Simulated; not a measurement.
# 1T-SnO2 under 2H-CrSe2, AA': gap against applied field, fitted and tested on a withheld row

System: 1T-SnO2 under 2H-CrSe2, AA', 2 O, 1 Sn, 2 Se and 1 Cr in the cell. Cell as run: a = 3.201, b = 3.201, c = 26.054 Å, angles 90.0, 90.0, 120.0°, 6 atoms. From the study “Stack of 1T-SnO2 under 2H-CrSe2, upper layer turned by 180° in a perpendicular field”.

Method: plane-wave DFT, PBE-D3(BJ), built-in PAW; response to a field along the normal, atoms held. Semilocal functionals give gaps that are too small, and excitons are not included. The main runs have no spin polarisation; a magnetic state could lie lower and would change these results. Spin-orbit coupling is left out, which matters for the bands of elements this heavy.

The smaller of the gaps on the path and on the k-mesh, counted as 0 under 0.03 eV.

Computed values, one withheld:

| applied field (V/Å) | gap (eV) |
| --- | --- |
| -0.05 | 0.4220 |
| 0 | 0.3937 |
| 0.05 | ? |
| 0.1 | 0.3420 |
| 0.2 | 0.2966 |
| 0.3 | 0.2571 |

**Question.** Fit the rows given and predict the gap at applied field = 0.05 V/Å.

**Law.** A field shifts band edges to first order where they sit on different layers and to second order through mixing, so the gap is fitted as a parabola in the field. In symbols, E_g = c0 + c1 F + c2 F², with gap in eV.

**Fit.** Least squares on 5 rows gives c0 = 0.393767, c1 = -0.54809 and c2 = 0.308882.

| applied field (V/Å) | computed | fit | computed − fit |
| --- | --- | --- | --- |
| -0.05 | 0.4220 | 0.42194 | 0.00006 |
| 0 | 0.3937 | 0.39377 | -0.00007 |
| 0.1 | 0.3420 | 0.34205 | -0.00005 |
| 0.2 | 0.2966 | 0.29650 | 0.00010 |
| 0.3 | 0.2571 | 0.25714 | -0.00004 |

The linear term is -0.548 eV per V/Å and the quadratic one 0.309 eV per (V/Å)².

**Prediction.** At applied field = 0.05 V/Å the law predicts 0.36713 eV. The computed value is 0.3670 eV, 0.00013 below the prediction (under 0.1 % of it). The row lies between fitted rows, so this is an interpolation. The miss is 2.1 times the rms residual of the fit, 0.00006.

Wall times in the study that this comes from, which may hold more runs than are used here (PBE-D3(BJ), CrSnSe2O2, 6 atoms, k-mesh 18×18×1, cutoff 420 eV), all on 4 threads of Intel Xeon Platinum 8488C (Sapphire Rapids), shared host:

| run | runs | wall time |
| --- | --- | --- |
| SCF, bands and DOS | 2 | 39 to 45 s each |
| SCF and bands | 4 | 22 to 25 s each |

[Hosts, paths, dates, database ids (printed as entryN), source tags and the programs' standing remarks are cut or masked in the printed files.]

[Maps of the electrostatic potential energy from the program leave out the sawtooth potential of an applied field or a dipole correction, so their vacuum need not be flat; planar profiles and work functions include it.]
